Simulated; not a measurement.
# CdO (model cell, started as layered BN type): from the cell to its phonons, part 3 of 3

Task: relax CdO (model cell, started as layered BN type), then find its harmonic phonons.

DFT LDA, scalar-relativistic, plane waves, PAW; PAW set soft_1.

So far. Step 4 (Tight relaxation): The forces vanish by symmetry and the pressure is 0.001 GPa, within the tolerances set. The cell now holds 14.61 Å³/atom. Step 5 (Modes at Γ): Before it was imposed, the acoustic sum rule was missed by 3.8e-5 eV/Å². Small misses are needed for a sound result but don't prove that mesh and cutoff are converged. The lowest optical mode is real, 93.3 cm⁻¹. The relaxed cell has a = 3.800, c = 4.673 Å (conventional setting).

The structure was built from a prototype and need not be the compound's stable phase.

**6. The dispersion (continued)**

Tetrahedra on a 20×20×14 mesh, mean over bins of 5 cm-1. Interpolated from a 2×2×2 q mesh, rough between the solved points. Table of phonon density of states by wavenumber; read off at these points:

```tsv
wavenumber (cm⁻¹)	phonon density of states (1/cm⁻¹/cell)
2	5.0e-5
18	0.00302
32	0.0114
52	0.0241
68	0.0340
82	0.0462
92	0.0558
98	0.0534
108	0.0603
112	0.0584
132	0.0258
148	0.0185
162	0.0354
168	0.0457
178	0.0414
192	0.0252
212	0
228	3.6e-4
242	0.00717
258	0.0179
278	0.0282
292	0.0171
308	0.0111
322	0.0122
338	0.0125
358	0.00795
372	0.0242
388	0.0348
402	0.0457
418	0.0478
422	0.0504
438	0.0451
452	0.0605
468	1.0e-4
```

The partial phonon density of states has structure finer than the step of the table below, so its rows give means over 20 cm⁻¹, whole bins alone (the curve runs from -10 to 489 cm⁻¹). Peaks (cm⁻¹: height): Cd 112.3: 0.0547, 168.8: 0.0426; O 272.3: 0.0306, 416.6: 0.0460, 454.2: 0.0554.

Phonopy on the run's constants, 17x17x13 mesh, Gaussian sigma 3.6 cm-1. Interpolated from a 2×2×2 q mesh, rough between the solved points. Partial phonon density of states against wavenumber; means over each step; values in 1/cm⁻¹/cell:

```tsv
wavenumber (cm⁻¹)	Cd	O
0	2.3e-4	3.2e-5
20	0.00410	5.5e-4
40	0.0151	0.00182
60	0.0259	0.00279
80	0.0407	0.00356
100	0.0505	0.00326
120	0.0474	0.00219
140	0.0212	8.8e-4
160	0.0324	7.4e-4
180	0.0381	7.4e-4
200	0.00766	9.7e-5
220	5.6e-6	3.8e-4
240	2.8e-4	0.00669
260	0.00134	0.0190
280	0.00186	0.0238
300	7.8e-4	0.0129
320	5.7e-4	0.0111
340	5.4e-4	0.0109
360	0.00107	0.0128
380	0.00300	0.0287
400	0.00341	0.0401
420	0.00251	0.0442
440	9.6e-4	0.0414
460	3.3e-4	0.0313
```

Harmonic thermodynamic functions per atom, from the density of states. Interpolated from a 2×2×2 q mesh, rough between the solved points. Thermodynamic functions, by row:

```tsv
T (K)	F_vib (meV/atom)	S (J/mol-atom/K)	C_V (J/mol-atom/K)
0	45.72	0	0
50	45.16	3.318	5.904
100	41.88	9.333	11.74
200	26.51	19.93	18.71
300	1.41	28.15	21.65
400	-31.23	34.58	22.96
500	-69.85	39.79	23.63
600	-113.4	44.13	24.02
700	-161.1	47.85	24.25
800	-212.4	51.1	24.41
900	-266.9	53.98	24.52
1000	-324.2	56.57	24.6
```

Harmonic mean-square displacement, third of the trace. Interpolated from a 2×2×2 q mesh, rough between the solved points. Mean square displacements, by row:

```tsv
T (K)	Cd1 U_eq (Å²)	Cd2 U_eq (Å²)	O3 U_eq (Å²)	O4 U_eq (Å²)
0	0.00153	0.00153	0.00354	0.00354
100	0.00355	0.00355	0.00515	0.00515
300	0.00977	0.00977	0.01076	0.01076
600	0.01935	0.01935	0.02033	0.02033
```

Symmetry leaves 4 wavevectors to solve. The lowest mode among them, the acoustic zeros apart, lies at q = (0, -0.5, 0) and is real, 34.5 cm⁻¹.

**7. Isotope substitution, element Cd, natural mass 112.414 amu**

An isotope changes the mass and not the force constants, so no new electronic calculation is needed; the shifts show which modes move this element.

The same force constants with the mass of Cd changed from 112.414 to 115.905 u (phonopy, no LO-TO term). Both lists are sorted by frequency; levels can cross, so a row need not hold one and the same mode. Modes under 3 cm⁻¹ are left out. Isotope shifts, by row, the first 40 of 45 rows:

```tsv
q	rank	natural mass (cm⁻¹)	changed mass (cm⁻¹)
0 0 0	4	93.34	92.05
0 0 0	5	93.34	92.05
0 0 0	6	146.6	144.5
0 0 0	7	240.8	240.4
0 0 0	8	360.3	359.6
0 0 0	9	360.3	359.6
0 0 0	10	376.3	376.1
0 0 0	11	394.6	394
0 0 0	12	394.6	394
0 0 -0.5	1	68.44	67.51
0 0 -0.5	2	68.44	67.51
0 0 -0.5	3	68.44	67.51
0 0 -0.5	4	68.44	67.51
0 0 -0.5	5	148.9	146.7
0 0 -0.5	6	148.9	146.7
0 0 -0.5	7	376.6	376.1
0 0 -0.5	8	376.6	376.1
0 0 -0.5	9	376.6	376.1
0 0 -0.5	10	376.6	376.1
0 0 -0.5	11	383.9	383.7
0 0 -0.5	12	383.9	383.7
0 -0.5 0	1	34.49	34.02
0 -0.5 0	2	86.96	85.73
0 -0.5 0	3	111.4	109.8
0 -0.5 0	4	119.4	117.7
0 -0.5 0	5	155.9	153.6
0 -0.5 0	6	176	173.3
0 -0.5 0	7	292.2	291.9
0 -0.5 0	8	336.3	336.1
0 -0.5 0	9	377.1	376.5
0 -0.5 0	10	425.8	425.4
0 -0.5 0	11	439.6	439.4
0 -0.5 0	12	455.7	455.7
0 -0.5 -0.5	1	85.6	84.4
0 -0.5 -0.5	2	85.6	84.4
0 -0.5 -0.5	3	108.8	107.1
0 -0.5 -0.5	4	108.8	107.1
0 -0.5 -0.5	5	194.2	191.3
0 -0.5 -0.5	6	194.2	191.3
0 -0.5 -0.5	7	249.7	249.6
```

A mode of this element alone would shift by -1.52 %. The highest zone-centre frequency without the field goes from 394.6 to 394.0 cm⁻¹ (-0.1 %). The product of the frequency ratios over all optical modes at Γ is 0.950; the product rule, (m/m′)^(3k/2) (M′/M)^(3/2) with k = 2 such atoms and M the mass of the cell, gives 0.950.

**8. Isotope substitution, element O, natural mass 15.999 amu**

The same for O, from 16.00 to 18.00 u.

A mode of this element alone would shift by -5.72 %. The highest zone-centre frequency without the field goes from 394.6 to 374.1 cm⁻¹ (-5.2 %). The product of the frequency ratios over all optical modes at Γ is 0.719; the product rule, (m/m′)^(3k/2) (M′/M)^(3/2) with k = 2 such atoms and M the mass of the cell, gives 0.719.

**9. Outcome**

```json
{
  "space group after relaxation (within 0.01 Å)": "P6_3/mmc",
  "volume per atom": "14.6 Å³",
  "electronic character": "no gap on this mesh",
  "highest optical mode at the zone centre (no LO-TO term)": "395 cm⁻¹",
  "lowest optical zone-centre mode": "93.3 cm⁻¹",
  "lowest mode on the q mesh (acoustic modes at Γ apart)": "34.5 cm⁻¹",
  "highest frequency on the path or at a solved wavevector": "465 cm⁻¹",
  "zero-point energy per atom": "45.7 meV",
  "heat capacity at 300 K": "21.6 J/(mol atoms K)",
  "vibrational entropy at 300 K": "28.2 J/(mol atoms K)",
  "Debye temperature (second moment)": "528 K",
  "imaginary modes on the 2×2×2 q mesh": "none"
}
```

In words: The structure is a minimum as far as tested: no mode is imaginary at the 4 irreducible wavevectors of the 2×2×2 mesh, and the softest away from the acoustic zeros lies at 34 cm⁻¹. The optical modes at Γ span 93 to 395 cm⁻¹. The highest mode in this list at Γ, 394.6 cm⁻¹, is mostly motion of O (91 % of the kinetic energy). On the path and the mesh, the widest gap between branches runs from 196 to 227 cm⁻¹. The q mesh stands for a supercell only 7.6 Å across, so branches between the solved wavevectors are rough. With no gap, or one that is small against the smearing, the frequencies hang on the k mesh and the smearing, most of all near Kohn anomalies. A semilocal functional can close a gap that the real compound would have, so the metallic treatment may be an artefact of the level. The PAW files were made for PBE and serve the other functionals too. The starting cell was built on a prototype and not taken from a measurement, so the phase need not exist. These are harmonic frequencies at zero temperature: anharmonic shifts, linewidths and thermal expansion are left out.

Measured cost of this study's runs, whether or not they are used above (LDA, CdO, 4 atoms, cutoff 420 eV), all on 4 threads of Arm Neoverse V1, shared host:

| run | k-mesh | q-mesh | wall time |
| --- | --- | --- | --- |
| SCF | 6×6×4 | – | 1.4 s |
| cell relaxation | 15×15×8 | – | 31 s |
| cell relaxation | 12×12×10 | – | 5.9 s |
| cell relaxation | 12×12×12 | – | 12 s |
| DFPT phonons | 12×12×12 | – | 2.1 min |
| DFPT phonons | 12×12×12 | 2×2×2 | 7.6 min |

[Logs are printed without paths, hosts, clocks, repeated set-up lines and the standing remarks that a program may print on its own settings, such as how far it seeks lower states.]

[Hosts, paths, dates, database ids (printed as entryN), source tags and the programs' standing remarks are cut or masked in the printed files.]
